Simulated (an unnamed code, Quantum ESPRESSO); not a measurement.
# Screening and band shifts of Cl-SiSi-Cl chair, 1 layer, part 3 of 6

Aim: how Cl-SiSi-Cl chair, 1 layer screens a field along its normal, and what the field does to its bands.

Quantum ESPRESSO 7.5; plane-wave DFT, PBEsol, GBRV ultrasoft pseudopotentials; geometry and cross-check by the unnamed code with PAW datasets.

So far. Step 3 (SCF with pw.x: no field): The run needed 11 iterations to bring the estimated error under 1e-09 Ry; the largest force on any atom, held or free, is 0.21 eV/Å. Step 4 (Electrostatic potential): The vacuum is flat to 0.1 meV/Å, so its level is well defined. Inside the slab the curve depends on the local part of the pseudopotentials; only the vacuum level has a meaning of its own.

### 5. Bands along a path: no field

The density is frozen and the levels are solved along a path.

f0.bands.in reads:

```
&control
  prefix = 'f0.bands'
  outdir = './out'
  pseudo_dir = './pseudo'
  calculation = 'bands'
  tefield = .true.
  dipfield = .true.
/
&system
  ibrav = 0
  nat = 4
  ntyp = 2
  ecutwfc = 40
  ecutrho = 200
  occupations = 'smearing'
  smearing = 'fd'
  degauss = 0.004
  edir = 3
  emaxpos = 0.97
  eopreg = 0.04
  eamp = 0.0
  nbnd = 17
/
&electrons
  conv_thr = 1e-07
  mixing_beta = 0.4
  electron_maxstep = 120
  mixing_mode = 'local-TF'
/
ATOMIC_SPECIES
  Cl  35.4500  cl_pbesol_v1.4.uspp.F.UPF
  Si  28.0850  si_pbesol_v1.uspp.F.UPF
CELL_PARAMETERS angstrom
  3.94319777144472 0.00000000000000 0.00000000000000
  -1.97159888572236 3.41490944221731 0.00000000000000
  0.00000000000000 0.00000000000000 22.00000000000000
ATOMIC_POSITIONS crystal
  Cl  0.666666666667 0.333333333333 0.389013454567
  Si  0.666666666667 0.333333333333 0.483568608863
  Si  0.333333333333 0.666666666667 0.516431392993
  Cl  0.333333333333 0.666666666667 0.610986543576
K_POINTS crystal_b
4
  0.0000000000 0.0000000000 0.0000000000 14
  0.5000000000 0.0000000000 0.0000000000 14
  0.3333333333 0.3333333333 0.0000000000 14
  0.0000000000 0.0000000000 0.0000000000 1
```

Command:

```sh
cp -r out/f0.save out/f0.bands.save
cp out/f0.xml out/f0.bands.xml
OMP_NUM_THREADS=1 mpirun -n 4 pw.x -nk 4 -in f0.bands.in > f0.bands.out
```

What it wrote:

```text
[banner, memory and clock lines left out]
Program PWSCF v.7.5 starts

          URL

     Presently no symmetry can be used with electric field

     Atomic positions and unit cell read from directory:
     ./out/f0.bands.save/

     G-vector sticks info

     bravais-lattice index     =            0
     lattice parameter (alat)  =       7.4516  a.u.
     unit-cell volume          =    1999.1576 (a.u.)^3
     number of atoms/cell      =            4
     number of atomic types    =            2
     number of electrons       =        22.00
     number of Kohn-Sham states=           17
     kinetic-energy cutoff     =      40.0000  Ry
     charge density cutoff     =     200.0000  Ry
     Exchange-correlation= SLA  PW   PSX  PSC
                           (   1   4  10   8   0   0   0)

     celldm(1)=   7.451564  celldm(2)=   0.000000  celldm(3)=   0.000000
     celldm(4)=   0.000000  celldm(5)=   0.000000  celldm(6)=   0.000000

     crystal axes: (cart. coord. in units of alat)
               a(1) = (   1.000000   0.000000   0.000000 )
               a(2) = (  -0.500000   0.866025   0.000000 )
               a(3) = (   0.000000   0.000000   5.579228 )

     reciprocal axes: (cart. coord. in units 2 pi/alat)
               b(1) = (  1.000000  0.577350 -0.000000 )
               b(2) = (  0.000000  1.154701  0.000000 )
               b(3) = (  0.000000 -0.000000  0.179236 )

     PseudoPot. # 1 for Cl read from file:
     ./pseudo/cl_pbesol_v1.4.uspp.F.UPF
     Pseudo is Ultrasoft + core correction, Zval =  7.0
     Generated by new atomic code, or converted to UPF format
     Using radial grid of  909 points,  6 beta functions with:
                l(1) =   0
                l(2) =   0
                l(3) =   1
                l(4) =   1
                l(5) =   2
                l(6) =   2
     Q(r) pseudized with  8 coefficients,  rinner =    1.300   1.300   1.300
                                                       1.300   1.300

     PseudoPot. # 2 for Si read from file:
     ./pseudo/si_pbesol_v1.uspp.F.UPF
     Pseudo is Ultrasoft + core correction, Zval =  4.0
     Generated by new atomic code, or converted to UPF format
     Using radial grid of  899 points,  6 beta functions with:
                l(1) =   0
                l(2) =   0
                l(3) =   1
                l(4) =   1
                l(5) =   2
                l(6) =   2
     Q(r) pseudized with  8 coefficients,  rinner =    0.900   0.900   0.900
                                                       0.900   0.900

     atomic species   valence    mass     pseudopotential
     Cl                7.00    35.45000     Cl( 1.00)
     Si                4.00    28.08500     Si( 1.00)

     No symmetry found

   Cartesian axes

     site n.     atom                  positions (alat units)
         1        Cl     tau(   1) = (   0.5000000   0.2886751   2.1703948  )
         2        Si     tau(   2) = (   0.5000000   0.2886751   2.6979396  )
         3        Si     tau(   3) = (  -0.0000000   0.5773503   2.8812886  )
         4        Cl     tau(   4) = (  -0.0000000   0.5773503   3.4088333  )

     number of k points=    43  Fermi-Dirac smearing, width (Ry)=  0.0040
                       cart. coord. in units 2pi/alat
        k(    1) = (   0.0000000   0.0000000   0.0000000), wk =   0.0465116
        k(    2) = (   0.0357143   0.0206197   0.0000000), wk =   0.0465116
        k(    3) = (   0.0714286   0.0412393   0.0000000), wk =   0.0465116
        k(    4) = (   0.1071429   0.0618590   0.0000000), wk =   0.0465116
        k(    5) = (   0.1428571   0.0824786   0.0000000), wk =   0.0465116
        k(    6) = (   0.1785714   0.1030983   0.0000000), wk =   0.0465116
        k(    7) = (   0.2142857   0.1237179   0.0000000), wk =   0.0465116
        k(    8) = (   0.2500000   0.1443376   0.0000000), wk =   0.0465116
        k(    9) = (   0.2857143   0.1649572   0.0000000), wk =   0.0465116
        k(   10) = (   0.3214286   0.1855769   0.0000000), wk =   0.0465116
        k(   11) = (   0.3571429   0.2061965   0.0000000), wk =   0.0465116
        k(   12) = (   0.3928571   0.2268162   0.0000000), wk =   0.0465116
        k(   13) = (   0.4285714   0.2474358   0.0000000), wk =   0.0465116
        k(   14) = (   0.4642857   0.2680555   0.0000000), wk =   0.0465116
        k(   15) = (   0.5000000   0.2886751   0.0000000), wk =   0.0465116
        k(   16) = (   0.4880952   0.3092948   0.0000000), wk =   0.0465116
        k(   17) = (   0.4761905   0.3299144   0.0000000), wk =   0.0465116
        k(   18) = (   0.4642857   0.3505341   0.0000000), wk =   0.0465116
        k(   19) = (   0.4523810   0.3711537   0.0000000), wk =   0.0465116
        k(   20) = (   0.4404762   0.3917734   0.0000000), wk =   0.0465116
        k(   21) = (   0.4285714   0.4123930   0.0000000), wk =   0.0465116
        k(   22) = (   0.4166667   0.4330127   0.0000000), wk =   0.0465116
        k(   23) = (   0.4047619   0.4536324   0.0000000), wk =   0.0465116
        k(   24) = (   0.3928571   0.4742520   0.0000000), wk =   0.0465116
        k(   25) = (   0.3809524   0.4948717   0.0000000), wk =   0.0465116
        k(   26) = (   0.3690476   0.5154913   0.0000000), wk =   0.0465116
        k(   27) = (   0.3571429   0.5361110   0.0000000), wk =   0.0465116
        k(   28) = (   0.3452381   0.5567306   0.0000000), wk =   0.0465116
        k(   29) = (   0.3333333   0.5773503   0.0000000), wk =   0.0465116
        k(   30) = (   0.3095238   0.5361110   0.0000000), wk =   0.0465116
        k(   31) = (   0.2857143   0.4948717   0.0000000), wk =   0.0465116
        k(   32) = (   0.2619048   0.4536324   0.0000000), wk =   0.0465116
        k(   33) = (   0.2380952   0.4123930   0.0000000), wk =   0.0465116
        k(   34) = (   0.2142857   0.3711537   0.0000000), wk =   0.0465116
        k(   35) = (   0.1904762   0.3299144   0.0000000), wk =   0.0465116
        k(   36) = (   0.1666667   0.2886751   0.0000000), wk =   0.0465116
        k(   37) = (   0.1428571   0.2474358   0.0000000), wk =   0.0465116
        k(   38) = (   0.1190476   0.2061965   0.0000000), wk =   0.0465116
        k(   39) = (   0.0952381   0.1649572   0.0000000), wk =   0.0465116
        k(   40) = (   0.0714286   0.1237179   0.0000000), wk =   0.0465116
        k(   41) = (   0.0476190   0.0824786   0.0000000), wk =   0.0465116
        k(   42) = (   0.0238095   0.0412393   0.0000000), wk =   0.0465116
        k(   43) = (   0.0000000   0.0000000   0.0000000), wk =   0.0465116

     Dense  grid:    95407 G-vectors     FFT dimensions: (  36,  36, 192)

     Smooth grid:    68081 G-vectors     FFT dimensions: (  30,  30, 180)

[...]
-5.3390  -4.6968  -3.3641  -0.8755   0.0689   2.2938   2.5024   3.0402
     3.3655

          k = 0.2857 0.1650 0.0000 (  8579 PWs)   bands (ev):

   -18.2878 -18.1936 -12.1181  -8.9373  -7.1764  -6.8862  -5.9170  -5.7565
    -5.3674  -4.9234  -3.4517  -0.9351   0.1231   2.0995   2.8704   3.5178
     3.5914

          k = 0.3214 0.1856 0.0000 (  8567 PWs)   bands (ev):

   -18.2613 -18.1784 -11.9365  -9.0734  -7.3396  -6.9587  -5.9794  -5.8220
    -5.3944  -5.1168  -3.5276  -1.0143   0.2074   1.8711   3.1725   3.7708
     3.9045

          k = 0.3571 0.2062 0.0000 (  8549 PWs)   bands (ev):

   -18.2367 -18.1652 -11.7423  -9.2539  -7.4635  -7.0164  -6.0340  -5.8740
    -5.4186  -5.2766  -3.5908  -1.0934   0.3066   1.6463   3.3786   3.9709
     4.1103

          k = 0.3929 0.2268 0.0000 (  8531 PWs)   bands (ev):

   -18.2153 -18.1549 -11.5428  -9.4630  -7.5438  -7.0649  -6.0788  -5.9125
    -5.4388  -5.4023  -3.6404  -1.1616   0.4128   1.4383   3.4954   4.0254
     4.3269

          k = 0.4286 0.2474 0.0000 (  8519 PWs)   bands (ev):

   -18.1984 -18.1477 -11.3529  -9.6722  -7.5899  -7.1027  -6.1120  -5.9384
    -5.4930  -5.4540  -3.6760  -1.2130   0.5202   1.2558   3.5529   4.0095
     4.5843

          k = 0.4643 0.2681 0.0000 (  8515 PWs)   bands (ev):

   -18.1874 -18.1438 -11.2026  -9.8390  -7.6127  -7.1269  -6.1324  -5.9532
    -5.5480  -5.4633  -3.6975  -1.2448   0.6172   1.1128   3.5778   3.9910
     4.8524

          k = 0.5000 0.2887 0.0000 (  8512 PWs)   bands (ev):

   -18.1836 -18.1425 -11.1419  -9.9061  -7.6194  -7.1353  -6.1393  -5.9580
    -5.5665  -5.4665  -3.7047  -1.2555   0.6642   1.0503   3.5846   3.9839
     5.0866

          k = 0.4881 0.3093 0.0000 (  8508 PWs)   bands (ev):

   -18.1832 -18.1424 -11.1379  -9.9068  -7.6177  -7.1349  -6.1535  -5.9588
    -5.5644  -5.4690  -3.7276  -1.2112   0.6681   1.0528   3.5377   4.0256
     5.0945

          k = 0.4762 0.3299 0.0000 (  8510 PWs)   bands (ev):

   -18.1821 -18.1419 -11.1260  -9.9089  -7.6126  -7.1338  -6.1951  -5.9613
    -5.5583  -5.4761  -3.7912  -1.0840   0.6798   1.0601   3.4300   4.1179
     5.1174

          k = 0.4643 0.3505 0.0000 (  8494 PWs)   bands (ev):

   -18.1802 -18.1412 -11.1061  -9.9128  -7.6041  -7.1321  -6.2613  -5.9657
    -5.5490  -5.4870  -3.8836  -0.8872   0.6991   1.0720   3.2973   4.2247
     5.1525

          k = 0.4524 0.3712 0.0000 (  8498 PWs)   bands (ev):

   -18.1777 -18.1402 -11.0783  -9.9193  -7.5923  -7.1301  -6.3481  -5.9723
    -5.5374  -5.5006  -3.9920  -0.6359   0.7261   1.0882   3.1537   4.3298
     5.1968

          k = 0.4405 0.3918 0.0000 (  8490 PWs)   bands (ev):

   -18.1745 -18.1390 -11.0427  -9.9292  -7.5772  -7.1280  -6.4504  -5.9815
    -5.5242  -5.5151  -4.1064  -0.3436   0.7613   1.1080   3.0054   4.4207
     5.2308

          k = 0.4286 0.4124 0.0000 (  8474 PWs)   bands (ev):

   -18.1709 -18.1378 -10.9993  -9.9438  -7.5589  -7.1263  -6.5629  -5.9934
    -5.5289  -5.5101  -4.2198  -0.0224   0.8069   1.1308   2.8563   4.4818
     5.2170

          k = 0.4167 0.4330 0.0000 (  8490 PWs)   bands (ev):

   -18.1669 -18.1365 -10.9482  -9.9644  -7.5376  -7.1255  -6.6800  -6.0081
    -5.5403  -5.4958  -4.3279   0.3117   0.8714   1.1552   2.7098   4.4943
     5.1028

          k = 0.4048 0.4536 0.0000 (  8496 PWs)   bands (ev):

   -18.1625 -18.1354 -10.8896  -9.9926  -7.5135  -7.1260  -6.7961  -6.0251
    -5.5480  -5.4824  -4.4277   0.6150   0.9931   1.1797   2.5691   4.4455
     4.8846

          k = 0.3929 0.4743 0.0000 (  8498 PWs)   bands (ev):

   -18.1581 -18.1345 -10.8237 -10.0300  -7.4868  -7.1285  -6.9060  -6.0434
    -5.5512  -5.4711  -4.5166   0.7965   1.2018   1.2583   2.4377   4.3380
     4.6281

          k = 0.3810 0.4949 0.0000 (  8492 PWs)   bands (ev):

   -18.1536 -18.1341 -10.7505 -10.0780  -7.4583  -7.1332  -7.0046  -6.0615
    -5.5495  -5.4634  -4.5926   0.8879   1.2182   1.6320   2.3202   4.1865
     4.3623

          k = 0.3690 0.5155 0.0000 (  8500 PWs)   bands (ev):

   -18.1492 -18.1341 -10.6704 -10.1378  -7.4294  -7.1407  -7.0872  -6.0780
    -5.5429  -5.4610  -4.6535   0.9551   1.2243   2.0449   2.2218   4.0069
     4.0971

          k = 0.3571 0.5361 0.0000 (  8500 PWs)   bands (ev):

   -18.1452 -18.1347 -10.5836 -10.2101  -7.4032  -7.1511  -7.1482  -6.0912
    -5.5315  -5.4653  -4.6975   1.0161   1.2148   2.1480   2.4759   3.8117
     3.8368

          k = 0.3452 0.5567 0.0000 (  8504 PWs)   bands (ev):

   -18.1415 -18.1361 -10.4904 -10.2947  -7.3852  -7.1806  -7.1642  -6.0998
    -5.5158  -5.4771  -4.7236   1.0755   1.1854   2.1034   2.9158   3.5845
     3.6091

          k = 0.3333 0.5774 0.0000 (  8514 PWs)   bands (ev):

   -18.1385 -18.1383 -10.3912 -10.3912  -7.3799  -7.1797  -7.1797  -6.1029
    -5.4960  -5.4959  -4.7321   1.1352   1.1352   2.0891   3.2957   3.4045
     3.4046

          k = 0.3095 0.5361 0.0000 (  8498 PWs)   bands (ev):

   -18.1460 -18.1344 -10.6141 -10.1770  -7.3821  -7.2148  -7.1059  -6.0899
    -5.5472  -5.4449  -4.7024   0.9852   1.2577   2.1363   2.8659   3.0036
     4.2399

          k = 0.2857 0.4949 0.0000 (  8490 PWs)   bands (ev):

   -18.1583 -18.1340 -10.8650  -9.9461  -7.3621  -7.2480  -6.9859  -6.0502
    -5.6012  -5.3802  -4.6252   0.7994   1.3860   2.2465   2.4416   2.6311
     4.9281

          k = 0.2619 0.4536 0.0000 (  8498 PWs)   bands (ev):

   -18.1754 -18.1378 -11.1288  -9.7062  -7.3148  -7.2683  -6.8410  -5.9847
    -5.6437  -5.3024  -4.5139   0.6007   1.5149   2.0694   2.2334   2.4532
     4.9745

          k = 0.2381 0.4124 0.0000 (  8503 PWs)   bands (ev):

   -18.1974 -18.1458 -11.3926  -9.4685  -7.2626  -7.2487  -6.6797  -5.8960
    -5.6672  -5.2106  -4.3759   0.3974   1.5583   1.8415   1.9391   2.6164
     4.6344

          k = 0.2143 0.3712 0.0000 (  8539 PWs)   bands (ev):

   -18.2236 -18.1579 -11.6469  -9.2481  -7.2162  -7.1724  -6.5098  -5.7886
    -5.6686  -5.1014  -4.2147   0.1913   1.3418   1.6625   1.9368   2.8107
     4.2700

          k = 0.1905 0.3299 0.0000 (  8547 PWs)   bands (ev):

   -18.2531 -18.1735 -11.8847  -9.0622  -7.1143  -7.0930  -6.3389  -5.6707
    -5.6479  -4.9676  -4.0325  -0.0172   1.0991   1.4185   2.1238   3.0010
     3.9329

          k = 0.1667 0.2887 0.0000 (  8551 PWs)   bands (ev):

   -18.2846 -18.1915 -12.1012  -8.9236  -7.0171  -6.9485  -6.1727  -5.6077
    -5.5542  -4.7979  -3.8325  -0.2272   0.8957   1.2056   2.3331   3.1413
     3.6392

          k = 0.1429 0.2474 0.0000 (  8553 PWs)   bands (ev):

   -18.3166 -18.2109 -12.2931  -8.8342  -6.9502  -6.7240  -6.0149  -5.5528
    -5.4512  -4.5817  -3.6210  -0.4376   0.7409   1.0207   2.5349   3.1110
     3.4077

          k = 0.1190 0.2062 0.0000 (  8585 PWs)   bands (ev):

   -18.3474 -18.2302 -12.4582  -8.7850  -6.8958  -6.4600  -5.8689  -5.4887
    -5.3684  -4.3139  -3.4083  -0.6478   0.6380   0.8610   2.6642   2.6929
     3.2366

          k = 0.0952 0.1650 0.0000 (  8583 PWs)   bands (ev):

   -18.3752 -18.2483 -12.5950  -8.7630  -6.8546  -6.1835  -5.7407  -5.4196
    -5.3064  -3.9974  -3.2082  -0.8592   0.5869   0.7244   2.0802   2.6505
     3.0979

          k = 0.0714 0.1237 0.0000 (  8587 PWs)   bands (ev):

   -18.3987 -18.2637 -12.7022  -8.7566  -6.8258  -5.9240  -5.6390  -5.3487
    -5.2630  -3.6430  -3.0359  -1.0757   0.5815   0.6080   1.4851   2.5590
     2.9844

          k = 0.0476 0.0825 0.0000 (  8583 PWs)   bands (ev):

   -18.4164 -18.2756 -12.7793  -8.7574  -6.8074  -5.7104  -5.5694  -5.2828
    -5.2354  -3.2738  -2.9045  -1.3015   0.5035   0.6069   1.0061   2.4678
     2.9004

          k = 0.0238 0.0412 0.0000 (  8551 PWs)   bands (ev):

   -18.4275 -18.2830 -12.8257  -8.7598  -6.7972  -5.5683  -5.5305  -5.2349
    -5.2212  -2.9459  -2.8228  -1.5195   0.3951   0.6392   0.7286   2.4056
     2.8492

          k = 0.0000 0.0000 0.0000 (  8573 PWs)   bands (ev):

   -18.4312 -18.2856 -12.8412  -8.7610  -6.7940  -5.5181  -5.5181  -5.2173
    -5.2173  -2.7952  -2.7952  -1.6292   0.3350   0.6536   0.6536   2.3837
     2.8319

     XML data file, pseudopotentials, collected wavefunctions

[key lines of the parts left out:]
Dipole field         -0.0000 Ry au,
```

Band numbers count within the set of bands kept for display. Electronic bands along the path, in eV, zero at the highest filled level of the SCF mesh; v1 is the highest filled band, c1 the lowest empty one:

| point | v4 | v3 | v2 | v1 | c1 | c2 | c3 | c4 |
| --- | --- | --- | --- | --- | --- | --- | --- | --- |
| Γ | -2.42 | -2.42 | 0.00 | 0.00 | 1.17 | 3.13 | 3.45 | 3.45 |
| halfway | -2.88 | -2.54 | -1.90 | -0.57 | 1.92 | 2.86 | 5.09 | 5.30 |
| M | -3.16 | -2.77 | -2.67 | -0.91 | 1.54 | 3.46 | 3.85 | 6.38 |
| halfway | -3.21 | -2.74 | -2.70 | -1.53 | 3.11 | 3.67 | 3.95 | 5.51 |
| K | -3.31 | -2.70 | -2.70 | -1.94 | 3.93 | 3.93 | 4.88 | 6.09 |
| halfway | -2.81 | -2.76 | -2.00 | -1.04 | 2.57 | 3.69 | 4.00 | 5.13 |
| Γ | -2.42 | -2.42 | 0.00 | 0.00 | 1.17 | 3.13 | 3.45 | 3.45 |

Along this path the valence top lies at Γ and the conduction bottom at Γ.

### 6. Ground state: field 0.1 V/Å

eamp is the field in Hartree atomic units (1 a.u. = 51.42 V/Å). With dipfield on, it is the field in the vacuum beside an isolated sheet. The run starts from the density of the one before.

f1.in reads:

```
&control
  prefix = 'f1'
  outdir = './out'
  pseudo_dir = './pseudo'
  calculation = 'scf'
  tprnfor = .true.
  tefield = .true.
  dipfield = .true.
/
&system
  ibrav = 0
  nat = 4
  ntyp = 2
  ecutwfc = 40
  ecutrho = 200
  occupations = 'smearing'
  smearing = 'fd'
  degauss = 0.004
  edir = 3
  emaxpos = 0.97
  eopreg = 0.04
  eamp = 0.00194469
/
&electrons
  conv_thr = 1e-09
  mixing_beta = 0.4
  electron_maxstep = 120
  mixing_mode = 'plain'
  startingpot = 'file'
/
ATOMIC_SPECIES
  Cl  35.4500  cl_pbesol_v1.4.uspp.F.UPF
  Si  28.0850  si_pbesol_v1.uspp.F.UPF
CELL_PARAMETERS angstrom
  3.94319777144472 0.00000000000000 0.00000000000000
  -1.97159888572236 3.41490944221731 0.00000000000000
  0.00000000000000 0.00000000000000 22.00000000000000
ATOMIC_POSITIONS crystal
  Cl  0.666666666667 0.333333333333 0.389013454567
  Si  0.666666666667 0.333333333333 0.483568608863
  Si  0.333333333333 0.666666666667 0.516431392993
  Cl  0.333333333333 0.666666666667 0.610986543576
K_POINTS automatic
  12 12 1 0 0 0
```

Command:

```sh
cp -r out/f0.save out/f1.save
OMP_NUM_THREADS=1 mpirun -n 4 pw.x -nk 4 -in f1.in > f1.out
```

What it wrote:

```text
[banner, memory and clock lines left out]
Program PWSCF v.7.5 starts
[...]
number of electrons       =        22.00
     number of Kohn-Sham states=           15
     kinetic-energy cutoff     =      40.0000  Ry
     charge density cutoff     =     200.0000  Ry
[...]
number of k points=    74  Fermi-Dirac smearing, width (Ry)=  0.0040
[...]
Dense  grid:    95407 G-vectors     FFT dimensions: (  36,  36, 192)
[...]
The initial density is read from file :
[...]
negative rho (up, down):  2.880E-02 0.000E+00
[...]
Starting wfcs are   16 randomized atomic wfcs
[...]
negative rho (up, down):  2.884E-02 0.000E+00
[...]
estimated scf accuracy    <       0.00411347 Ry
[...]
negative rho (up, down):  2.884E-02 0.000E+00
[...]
estimated scf accuracy    <       0.00788485 Ry
[...]
negative rho (up, down):  2.884E-02 0.000E+00
[...]
estimated scf accuracy    <       0.00001113 Ry
[...]
negative rho (up, down):  2.883E-02 0.000E+00
[...]
estimated scf accuracy    <       0.00000164 Ry
[...]
negative rho (up, down):  2.882E-02 0.000E+00
[...]
estimated scf accuracy    <       0.00000004 Ry
[...]
negative rho (up, down):  2.881E-02 0.000E+00
[...]
estimated scf accuracy    <          7.4E-09 Ry
[...]
negative rho (up, down):  2.881E-02 0.000E+00
[...]
estimated scf accuracy    <          1.5E-09 Ry
[...]
negative rho (up, down):  2.880E-02 0.000E+00
[...]
Computed dipole along edir(3) :
        Dipole                0.0790 Ry au,          0.2008 Debye
        Dipole field          0.0005 Ry au,
        E field amplitude [Ha a.u.]:  1.9447E-03
        Potential amp.        0.1156 Ry
        Total length         39.9110 bohr
[...]
the Fermi energy is    -2.1674 ev
!    total energy              =     -85.71902122 Ry
     estimated scf accuracy    <          1.7E-10 Ry
     smearing contrib. (-TS)   =      -0.00000005 Ry
     internal energy E=F+TS    =     -85.71902117 Ry
[...]
one-electron contribution =    -418.54261333 Ry
     hartree contribution      =     213.17726303 Ry
     xc contribution           =     -27.14727316 Ry
     ewald contribution        =     146.79387028 Ry
     electric field correction =      -0.00026799 Ry
     convergence has been achieved in   8 iterations
     negative rho (up, down):  2.880E-02 0.000E+00
[...]
Total force =     0.012153     Total SCF correction =     0.000031
[...]
```

Read from the output:

- free energy: -1166.2667 eV
- Fermi energy: -2.167 eV
- dipole along the normal: 0.04181 e·Å
- valence top, on the run's zero: -2.779 eV
- conduction bottom, on the run's zero: -1.613 eV

The dipole goes from -0.0000 to 0.0418 e Å, 0.4183 e Å per V/Å.

### 7. Electrostatic potential

f1.pot.in reads:

```
&inputpp
  prefix = 'f1'
  outdir = './out'
  filplot = 'f1.pot.dat'
  plot_num = 11
/
```

Command:

```sh
OMP_NUM_THREADS=1 mpirun -n 4 pp.x -in f1.pot.in > f1.pot.out
```

This step gave:

```
slope of the potential above                                          : 0.1000 eV/Å
upper vacuum line continued to the top atoms, over the valence top    : 5.788 eV
slope of the potential below                                          : 0.09999 eV/Å
lower vacuum line continued to the bottom atoms, over the valence top : 5.861 eV
```

The slope in the vacuum is 0.100 eV/Å for an applied 0.10 V/Å, as it should be.

(Part 3 of 6 ends here.)

[Logs are printed without paths, hosts, clocks, repeated set-up lines and the standing remarks that a program may print on its own settings, such as how far it seeks lower states.]

[Hosts, paths, dates, database ids (printed as entryN), source tags and the programs' standing remarks are cut or masked in the printed files.]

[Maps of the electrostatic potential energy from the unnamed code leave out the sawtooth potential of an applied field or a dipole correction, so their vacuum need not be flat; planar profiles and work functions include it.]
